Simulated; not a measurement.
# Phonons of Au(100) film of 3 layers

The plan: relax Au(100) film of 3 layers, check its phonons, and, if the lattice is stable, compute its Eliashberg function and ρ(T).

Method: DFT PBE, scalar-relativistic, plane waves, PAW; PAW set soft_1.

## 1. Set-up

The cell holds 3 atoms: 3 Au. Its edges and angles: a = 2.885 Å, b = 2.885 Å, c = 15.080 Å, α = 90.0°, β = 90.0°, γ = 90.0°. It derives from Au. Vacuum lies along c.

Coordinates:

```cif
data_structure
_symmetry_space_group_name_H-M 'P 1'
_symmetry_Int_Tables_number 1
_cell_length_a 2.8850
_cell_length_b 2.8850
_cell_length_c 15.0800
_cell_angle_alpha 90.000
_cell_angle_beta 90.000
_cell_angle_gamma 90.000
_cell_volume 125.51
loop_
_atom_site_label
_atom_site_type_symbol
_atom_site_fract_x
_atom_site_fract_y
_atom_site_fract_z
_atom_site_occupancy
Au1 Au 0.00000 0.00000 0.36472 1
Au2 Au 0.50000 0.50000 0.50000 1
Au3 Au 0.00000 0.00000 0.63528 1
```

## 2. Relaxation

The structure is brought to rest under this functional.

File input.yaml:

```yaml
crystal:
  lattice:
    - [2.885, 0.0, 0.0]
    - [0.0, 2.885, 0.0]
    - [0.0, 0.0, 15.08]
  atoms:
    - { symbol: Au, position: [0.0, 0.0, 0.36472149] }
    - { symbol: Au, position: [0.5, 0.5, 0.5] }
    - { symbol: Au, position: [0.0, 0.0, 0.63527851] }
  periodic: [true, true, false]
kpoints:
  mp_grid: { grid: [10, 10, 1] }
hamiltonian:
  xc: pbe
  pseudopotentials: { kind: paw, paw: { folder: soft_1 } }
scf:
  occupations: { method: gaussian, width: 0.1 }
output:
  forces: true
  stress: true
  eigenvalues: true
relax:
  adjacent_minimum: "off"
  f_tol: 0.005
  max_steps: 80
  cell: { stress_2d_tol: 0.02 }
```

Run with:

```sh
$ dft run input.yaml --threads 4 --pin off --max-ram 20480MiB --backend cpu --events-out ev --progress --plain --runs-dir out
```

Numbers of over 12 decimals in the logs are rounded to 6 here.

The log of the run:

```text
Warning: crystal.periodic: the lattice vector that does not repeat stood 0.000° off the slab's normal, 15.080 Å along it as the deck builds it. The run solves the slab on a vector along the normal, 31.960 Å long, with every atom where it was (on the deck's vector they left 11.00 Å outside them, and the widest stretch free of ions among them is 2.04 Å). A fractional position that the run reports is one of the run's ce [...]
crystal.periodic: the lattice vector that does not repeat stood 0.000° off the slab's normal, 15.080 Å along it as the deck builds it. The run solves the slab on a vector along the normal, 31.960 Å long, with every atom where it was (on the deck's vector they left 11.00 Å outside them, and the widest stretch free of ions among them is 2.04 Å). A fractional position that the run reports is one of the run's cell, which [...]
Engine: dft, aarch64-unknown-linux-gnu
Pseudopotentials: kind: paw
Pseudopotential: Au, paw, valence charge 19, recommended cutoff 420 eV (normal), soft_1/Au.paw
Functional definition: PBE
  parameter kappa = 0.804
  parameter beta = 0.066725
  exchange = pbe_x(kappa = kappa, mu = beta*pi^2/3)
  correlation = pbe_c(beta = beta)
Crystal: 3 atoms, lattice volume = 266.010 Å³
Basis set: ecut = 420 eV, 5175 PW (Γ), exchange–correlation on 40×40×432 points (8 copies of the dense FFT grid, shifted against one another)
Bands: 35, of which v1, the nominal top of the filled ones, is band 29 counted from 1 (28 counted from 0)
Symmetry: 16 space group operations
Space group: P4/mmm (ITA 123), of the structure as read, at distance tolerance 6.4e-5 Å
k-points: 21 of 100
Non-local potential: Au, projectors of the file, l = 0: 3, l = 1: 2, l = 2: 2, l = 3: 1
PAW form: soft (Blöchl's): semilocal exchange-correlation on the pseudo side does not see the compensation charge
PAW one-centre angular grid: Au, 590 points (default); XC on 64 Gauss nodes
Initial density: superposition of atomic densities (neutral atoms: chi_scale 0, normalization atom)
Initial wavefunctions: pseudopotential atomic-orbital guess
Functional: x = pbe(κ = 0.804, μ = 0.219515), c = pbe(β = 0.066725)
SCF iter   1: F=—  HF=-39453.419924 eV  |F-HF|=—  |Δ(HF+E_count)|=         —  Δρ=2.84e-2  dr2=2.62e0  ethr=3.10e-3  ⟨swp⟩=16.1  Hψ=5360  notcnv=0
preconditioner: auto → LDOS  [metal: Δε(μ)=0.071 eV  Ē_g=8.287 eV  σ=0.100 eV  W_gap=0.37  n_scr=20 (ndim 8)  ℏωp=13.1 eV  f_vac=0.755  D(μ)=0.97/eV (n_scr^D=8)  β→1.0]
SCF iter   2: F=—  HF=-39453.565951 eV  |F-HF|=—  |Δ(HF+E_count)|=   1.46e-1  Δρ=3.12e-2  dr2=2.54e0  ethr=3.10e-3  ⟨swp⟩=3.8  Hψ=2041  notcnv=0  defer=31
SCF iter   3: F=—  HF=-39452.715555 eV  |F-HF|=—  |Δ(HF+E_count)|=   8.50e-1  Δρ=2.44e-3  dr2=1.91e-2  ethr=3.10e-3  ⟨swp⟩=3.5  Hψ=1849  notcnv=0  defer=31
SCF iter   4: F=—  HF=-39452.725750 eV  |F-HF|=—  |Δ(HF+E_count)|=   1.02e-2  Δρ=1.09e-3  dr2=6.37e-3  ethr=3.35e-5  ⟨swp⟩=3.5  Hψ=1945  notcnv=0  defer=31
SCF iter   5: F=—  HF=-39452.724790 eV  |F-HF|=—  |Δ(HF+E_count)|=   9.60e-4  Δρ=3.92e-4  dr2=2.73e-4  ethr=1.12e-5  ⟨swp⟩=3.1  Hψ=1281  notcnv=0  defer=31
SCF iter   6: F=—  HF=-39452.724806 eV  |F-HF|=—  |Δ(HF+E_count)|=   1.63e-5  Δρ=1.12e-4  dr2=2.44e-5  ethr=4.79e-7  ⟨swp⟩=3.2  Hψ=1675  notcnv=0  defer=31
SCF iter   7: F=—  HF=-39452.724815 eV  |F-HF|=—  |Δ(HF+E_count)|=   9.26e-6  Δρ=3.13e-5  dr2=3.28e-6  ethr=4.29e-8  ⟨swp⟩=3.7  Hψ=1652  notcnv=0  defer=31
SCF iter   8: F=—  HF=-39452.724816 eV  |F-HF|=—  |Δ(HF+E_count)|=   7.76e-7  Δρ=6.90e-6  dr2=1.39e-7  ethr=5.75e-9  ⟨swp⟩=3.2  Hψ=1480  notcnv=0  defer=31
iter 9 did not close the SCF: its close was put off until two iterations running show no level that it waits for move by more than its bar (scf_convergence_deferred on its scf_iter line)
SCF iter   9: F=-39452.724816 eV  HF=-39452.724816 eV  |F-HF|=4.95e-9  |Δ(HF+E_count)|=   1.72e-7  Δρ=2.33e-6  dr2=8.37e-9  ethr=1.75e-10  ⟨swp⟩=22.0  Hψ=5076  notcnv=0
iter 10 did not close the SCF: its close was put off until two iterations running show no level that it waits for move by more than its bar (scf_convergence_deferred on its scf_iter line)
SCF iter  10: F=-39452.724816 eV  HF=-39452.724816 eV  |F-HF|=1.16e-10  |Δ(HF+E_count)|=  9.90e-10  Δρ=6.46e-7  dr2=5.09e-10  ethr=1.47e-11  ⟨swp⟩=4.7  Hψ=3002  notcnv=0
SCF iter  11: F=-39452.724816 eV  HF=-39452.724816 eV  |F-HF|=1.24e-10  |Δ(HF+E_count)|=  1.24e-10  Δρ=1.01e-7  dr2=1.47e-11  ethr=1.00e-12  ⟨swp⟩=4.5  Hψ=2972  notcnv=0
SCF 1 converged in 11 iterations: F = -39452.724816 eV  dr2 = 1.47e-11
  greatest PAW one-centre occupation: 1.000 electrons in one spin orbital (limit 2), on the Au atom at site 1 (counted from 0), in its partial waves of l = 0
relax step   1: F+E_penalty+E_count = -39452.72481637 eV  Δ(F+E_penalty+E_count) = +0.000e0 eV  max|allowed force component| = 3.815e-1 eV/Å  Δτ_max = 0.0000 Å  P = -1.418 N/m  Ω = 266.010 Å³  fix = [c, alpha, beta]  reactions: c +0.000 N/m  (11 SCF iters, dr2 threshold 1.00e-7 eV, accepted)
Crystal: 3 atoms, lattice volume = 256.478 Å³
Basis set: ecut = 420 eV, 5055 PW (Γ), exchange–correlation on 40×40×432 points (8 copies of the dense FFT grid, shifted against one another)
Initial density: handed on by an earlier stage of this run
Initial wavefunctions: those handed on with the density
iter 1 solved again at ethr=1.22e-4 eV; its pass at ethr=3.10e-3 eV (dr2=6.95e-2 eV) is discarded
SCF iter   1: F=—  HF=-39452.823397 eV  |F-HF|=—  |Δ(HF+E_count)|=         —  Δρ=5.47e-3  dr2=7.47e-2  ethr=1.22e-4  ⟨swp⟩=3.3  Hψ=5832  notcnv=0
preconditioner: auto → LDOS  [insulator: Δε(μ)=0.254 eV  Ē_g=8.743 eV  σ=0.100 eV  W_gap=0.80  n_scr=20 (ndim 8)  ℏωp=13.3 eV  f_vac=0.742  D(μ)=0.47/eV (n_scr^D=4)  ε∞_Penn≈3.3  β→1.0]
SCF iter   2: F=—  HF=-39452.853550 eV  |F-HF|=—  |Δ(HF+E_count)|=   3.02e-2  Δρ=4.68e-3  dr2=2.37e-1  ethr=1.22e-4  ⟨swp⟩=3.3  Hψ=1690  notcnv=0  recentre
SCF iter   3: F=—  HF=-39452.807471 eV  |F-HF|=—  |Δ(HF+E_count)|=   4.61e-2  Δρ=1.60e-3  dr2=5.72e-3  ethr=1.22e-4  ⟨swp⟩=3.1  Hψ=1745  notcnv=0  defer=9
SCF iter   4: F=—  HF=-39452.807161 eV  |F-HF|=—  |Δ(HF+E_count)|=   3.11e-4  Δρ=2.55e-4  dr2=1.28e-4  ethr=1.00e-5  ⟨swp⟩=3.0  Hψ=1506  notcnv=0  defer=9
SCF iter   5: F=—  HF=-39452.807122 eV  |F-HF|=—  |Δ(HF+E_count)|=   3.88e-5  Δρ=9.54e-5  dr2=1.68e-5  ethr=2.24e-7  ⟨swp⟩=3.3  Hψ=1647  notcnv=0  defer=9
SCF iter   6: F=—  HF=-39452.807120 eV  |F-HF|=—  |Δ(HF+E_count)|=   2.36e-6  Δρ=2.98e-5  dr2=1.43e-6  ethr=2.95e-8  ⟨swp⟩=3.9  Hψ=1771  notcnv=0  defer=9
[...]
iter 1 solved again at ethr=8.86e-6 eV; its pass at ethr=3.10e-3 eV (dr2=5.05e-3 eV) is discarded
SCF iter   1: F=—  HF=-39452.830903 eV  |F-HF|=—  |Δ(HF+E_count)|=         —  Δρ=9.20e-4  dr2=2.67e-3  ethr=8.86e-6  ⟨swp⟩=4.9  Hψ=5314  notcnv=0
preconditioner: auto → LDOS  [insulator: Δε(μ)=0.247 eV  Ē_g=8.892 eV  σ=0.100 eV  W_gap=0.83  n_scr=20 (ndim 8)  ℏωp=13.5 eV  f_vac=0.741  D(μ)=0.51/eV (n_scr^D=6)  ε∞_Penn≈3.3  β→1.0]
SCF iter   2: F=—  HF=-39452.831135 eV  |F-HF|=—  |Δ(HF+E_count)|=   2.32e-4  Δρ=1.04e-3  dr2=2.85e-3  ethr=4.68e-6  ⟨swp⟩=3.1  Hψ=1644  notcnv=0
SCF iter   3: F=—  HF=-39452.830259 eV  |F-HF|=—  |Δ(HF+E_count)|=   8.76e-4  Δρ=1.06e-4  dr2=1.82e-5  ethr=4.68e-6  ⟨swp⟩=3.0  Hψ=1350  notcnv=0
SCF iter   4: F=—  HF=-39452.830283 eV  |F-HF|=—  |Δ(HF+E_count)|=   2.48e-5  Δρ=6.74e-5  dr2=1.12e-5  ethr=3.20e-8  ⟨swp⟩=3.5  Hψ=1750  notcnv=0
SCF iter   5: F=—  HF=-39452.830281 eV  |F-HF|=—  |Δ(HF+E_count)|=   1.90e-6  Δρ=3.29e-5  dr2=2.56e-6  ethr=1.96e-8  ⟨swp⟩=2.9  Hψ=1312  notcnv=0
SCF iter   6: F=—  HF=-39452.830281 eV  |F-HF|=—  |Δ(HF+E_count)|=   4.58e-7  Δρ=1.22e-5  dr2=4.24e-7  ethr=4.48e-9  ⟨swp⟩=3.3  Hψ=1554  notcnv=0
SCF iter   7: F=-39452.830281 eV  HF=-39452.830281 eV  |F-HF|=3.41e-9  |Δ(HF+E_count)|=   1.17e-7  Δρ=1.60e-6  dr2=9.00e-9  ethr=5.26e-10  ⟨swp⟩=12.9  Hψ=4398  notcnv=0
SCF 3 converged in 7 iterations: F = -39452.830281 eV  dr2 = 9.00e-9
relax step   3: F+E_penalty+E_count = -39452.83028088 eV  Δ(F+E_penalty+E_count) = -2.316e-2 eV  max|allowed force component| = 7.648e-2 eV/Å  Δτ_max = 0.0013 Å  P = -0.479 N/m  Ω = 250.110 Å³  energy of the carried Pulay correction = +1.200e-3 eV  fix = [c, alpha, beta]  reactions: c +0.000 N/m  (7 SCF iters, dr2 threshold 3.00e-7 eV, accepted)
[...]
relax step   4: F+E_penalty+E_count = -39452.83172486 eV  Δ(F+E_penalty+E_count) = -1.444e-3 eV  max|allowed force component| = 1.398e-2 eV/Å  Δτ_max = 0.0222 Å  P = +0.040 N/m  Ω = 250.057 Å³  energy of the carried Pulay correction = +1.204e-3 eV  fix = [c, alpha, beta]  reactions: c +0.000 N/m  (6 SCF iters, dr2 threshold 3.00e-7 eV, accepted)
[...]
relax step   5: F+E_penalty+E_count = -39452.83178494 eV  Δ(F+E_penalty+E_count) = -6.009e-5 eV  max|allowed force component| = 5.372e-4 eV/Å  Δτ_max = 0.0041 Å  P = +0.003 N/m  Ω = 249.934 Å³  energy of the carried Pulay correction = +1.214e-3 eV  fix = [c, alpha, beta]  reactions: c +0.000 N/m  (7 SCF iters, dr2 threshold 1.22e-8 eV, accepted)
Initial wavefunctions: pseudopotential atomic-orbital guess (no wavefunctions were taken with the density)
iter 1 solved again at ethr=1.73e-6 eV; its pass at ethr=3.10e-3 eV (dr2=9.87e-4 eV) is discarded
SCF iter   1: F=—  HF=-39452.830599 eV  |F-HF|=—  |Δ(HF+E_count)|=         —  Δρ=7.41e-5  dr2=2.22e-6  ethr=1.73e-6  ⟨swp⟩=5.0  Hψ=8304  notcnv=0
eigensolver tolerance schedule: the retry pair's looser diagonalisation over-reported the residual by 443.52 of it (diagonalisation noise at 0.33 of the residual, at the tolerance the schedule requests for it); recorded, not acted on — ethr = c·dr2/N_el stays at c = 1.0e-1
preconditioner: auto → LDOS  [insulator: Δε(μ)=0.262 eV  Ē_g=8.957 eV  σ=0.100 eV  W_gap=0.85  n_scr=20 (ndim 8)  ℏωp=13.5 eV  f_vac=0.742  D(μ)=0.50/eV (n_scr^D=6)  ε∞_Penn≈3.3  β→1.0]
SCF iter   2: F=—  HF=-39452.830603 eV  |F-HF|=—  |Δ(HF+E_count)|=   4.48e-6  Δρ=1.95e-5  dr2=7.28e-7  ethr=3.90e-9  ⟨swp⟩=4.7  Hψ=2291  notcnv=0
SCF iter   3: F=—  HF=-39452.830603 eV  |F-HF|=—  |Δ(HF+E_count)|=   1.49e-7  Δρ=1.16e-5  dr2=4.24e-7  ethr=1.28e-9  ⟨swp⟩=3.0  Hψ=1616  notcnv=0
SCF iter   4: F=—  HF=-39452.830603 eV  |F-HF|=—  |Δ(HF+E_count)|=   1.01e-7  Δρ=4.57e-6  dr2=5.03e-8  ethr=7.43e-10  ⟨swp⟩=2.8  Hψ=1238  notcnv=0
SCF iter   5: F=—  HF=-39452.830603 eV  |F-HF|=—  |Δ(HF+E_count)|=   9.56e-9  Δρ=4.66e-7  dr2=1.08e-9  ethr=8.83e-11  ⟨swp⟩=3.1  Hψ=1596  notcnv=0
SCF iter   6: F=—  HF=-39452.830603 eV  |F-HF|=—  |Δ(HF+E_count)|=   1.02e-9  Δρ=1.74e-7  dr2=7.31e-11  ethr=1.90e-12  ⟨swp⟩=3.9  Hψ=1680  notcnv=0
SCF iter   7: F=—  HF=-39452.830603 eV  |F-HF|=—  |Δ(HF+E_count)|=    0.00e0  Δρ=4.75e-8  dr2=4.87e-12  ethr=1.00e-12  ⟨swp⟩=1.7  Hψ=885  notcnv=0
SCF iter   8: F=—  HF=-39452.830603 eV  |F-HF|=—  |Δ(HF+E_count)|=  4.37e-11  Δρ=2.86e-8  dr2=2.90e-12  ethr=1.00e-12  ⟨swp⟩=16.0  Hψ=5396  notcnv=0
SCF iter   9: F=-39452.830603 eV  HF=-39452.830603 eV  |F-HF|=6.55e-11  |Δ(HF+E_count)|=  8.00e-11  Δρ=8.03e-9  dr2=1.78e-13  ethr=1.00e-12  ⟨swp⟩=8.3  Hψ=3699  notcnv=0
SCF 6 converged in 9 iterations: F = -39452.830603 eV  dr2 = 1.78e-13
relax step   6: F+E_penalty+E_count = -39452.83060279 eV  Δ(F+E_penalty+E_count) = +1.182e-3 eV  max|allowed force component| = 4.027e-4 eV/Å  Δτ_max = 0.0000 Å  P = +0.000 N/m  Ω = 249.934 Å³  fix = [c, alpha, beta]  reactions: c +0.000 N/m  stress off target by 4.72e-4 N/m on what of the cell is left free  SCF on the basis re-selected at this cell (its energy is not comparable with the rows above)  (9 SCF iters)
basis re-selected at this cell: Δ(F+E_penalty+E_count) = +1.182e-3 eV, ΔP = -0.003 N/m vs the last step (what re-selecting the basis moved, of the pressure what is left beyond the Pulay correction that the steps carried, after the strain that the cell walked since its last selection, with what the two solves' SCF thresholds leave and, on support functions, any second-order correction that the steps lacked; it is no m [...]
SCF converged after 9 iterations
Free energy (F): -39452.830603 eV
Harris-Foulkes:  -39452.830603 eV  (|F-HF|=6.55e-11)
Internal energy: -39452.828096 eV  (E = F + TS)
E sigma→0 (E₀):  -39452.829350 eV
Entropy (-TS):   -0.002507 eV (-0.836 meV/atom)
Fermi energy:    -5.290173 eV
--- Per-component energies (eV) ---
  E_band       = -2065.417991
  E_kinetic    = 1732.998131
  E_local      = -225451.781907  (includes V_loc(G=0)·N_el)
  E_nonlocal   = 294.300280
  E_hartree    = 111665.441313
  E_xc         = -644.032020
  E_vxc        = -781.681492  (∫ρ·V_xc dr)
  E_paw        = -29195.558157  (= ΣΔE_a)
  E_vpaw       = -1190.140408  (= ΣTr[D̂ρ^β])
  E_aug_tail   = 0.004839  (compensation charges beyond the density's cutoff)
  E_ewald      = 102145.799425
  E_smearing   = -0.002507  (= −TS)
  E_closure    = 0.000000  (closes the sum)
  Σ components = -39452.830603   (vs F -39452.830603, Δ=0.00e0)
--- Forces (eV/Å), atoms counted from 1 ---
  atom   1  Au     0.00000000     0.00000000     0.00040271
  atom   2  Au     0.00000000     0.00000000     0.00000000
  atom   3  Au     0.00000000     0.00000000    -0.00040271
  max |Σ_I F_I| component: 0.00e0 eV/Å
--- 2D stress c σ (N/m, compression-positive) ---
        0.000472       0.000000       0.000000
        0.000000       0.000472       0.000000
        0.000000       0.000000       0.000000
  P = ½ c Tr σ = 0.0005 N/m
--- Band table (eV; the first three rows and the last of 21) ---
  k-point 0: bands = [... 25 lower, -6.9462, -6.9431, -6.9431, -6.8340, -6.4992, -4.2639, -0.3714 (-0.3813°), -0.0470 (-0.1003°), ... 2 higher]
  k-point 1: bands = [... 25 lower, -7.2559, -7.1603, -6.9700, -6.8663, -6.1045, -3.6686, -0.2095 (-0.2179°), 0.1562 (0.1000°), ... 2 higher]
  k-point 2: bands = [... 25 lower, -7.4577, -7.4450, -7.2032, -6.9014, -5.3761, -2.4200, 0.2439 (0.2394°), 0.7612 (0.6966°), ... 2 higher]
  k-point 20: bands = [... 25 lower, -5.8906, -5.8904, -1.9769, -1.9769, 0.7558, 0.7558, 1.0657, 1.2445, ... 2 higher]
  ° read free of the cell's end (the report's vacuum.weakly_bound_levels)
--- Relaxed structure (5 steps of the walk, 5 accepted, 1 SCFs on fresh bases) ---
  F+E_penalty+E_count = -39452.83060279 eV   max|allowed force component| = 4.027e-4 eV/Å   (the final SCF, on the basis selected at the relaxed cell)
  cell:  # Å, volume = 249.9339 Å³
    - [2.796464, 0, 0.0]
    - [0, 2.796464, 0.0]
    - [0.0, 0.0, 31.9599997232]
  atoms:
    - { symbol: Au, position: [0, 0, 0.166519] }
    - { symbol: Au, position: [0.500000, 0.500000, 0.235920] }
    - { symbol: Au, position: [0, 0, 0.305321] }
```

It took 26 s on 4 threads of Arm Neoverse V1, shared host; peak memory 0.63 GiB; 98 s of CPU time.

The steps of the relaxation:

```
step  energy less that of the first step (eV)  largest force component (eV/Å)  volume (Å³)
   1                                   0.0000                          0.3815       266.01
   2                                  -0.0823                          0.1986       256.48
   3                                  -0.1055                          0.0765       250.11
   4                                  -0.1069                          0.0140       250.06
   5                                  -0.1070                          0.0005       249.93
  6*                                  -0.1058                          0.0004       249.93
```

Relaxation steps marked * repeat the geometry before them on a plane-wave basis chosen anew for their cell, so energy and pressure can jump there.

Forces are held to the 16 operations that the run works with; a distortion that breaks them can't arise in this run.

```
cell as run  before  after  change
      a (Å)   2.885  2.796  -3.1 %
      b (Å)   2.885  2.796  -3.1 %
```

The atoms that moved most (Å, along periodic axes as changes of fractional coordinates times the final cell, across vacuum about the mean position):

```
atom     dx     dy      dz  length
 Au3  0.000  0.000   0.178   0.178
 Au1  0.000  0.000  -0.178   0.178
```

Final coordinates:

```xyz
3
Lattice="2.7965 0.0000 0.0000 0.0000 2.7965 0.0000 0.0000 0.0000 31.9600" Properties=species:S:1:pos:R:3
Au    0.0000    0.0000    5.3219
Au    1.3982    1.3982    7.5400
Au    0.0000    0.0000    9.7581
```

Numbers from this step:

```yaml
metallic_on_mesh: yes
gap_on_the_k_mesh: 0 eV
```

The relaxation ends with a largest force component of 4.0e-4 eV/Å.

(Part 1 of 3 ends here.)

[Logs are printed without paths, hosts, clocks, repeated set-up lines and the standing remarks that a program may print on its own settings, such as how far it seeks lower states.]

[Hosts, paths, dates, database ids (printed as entryN), source tags and the programs' standing remarks are cut or masked in the printed files.]
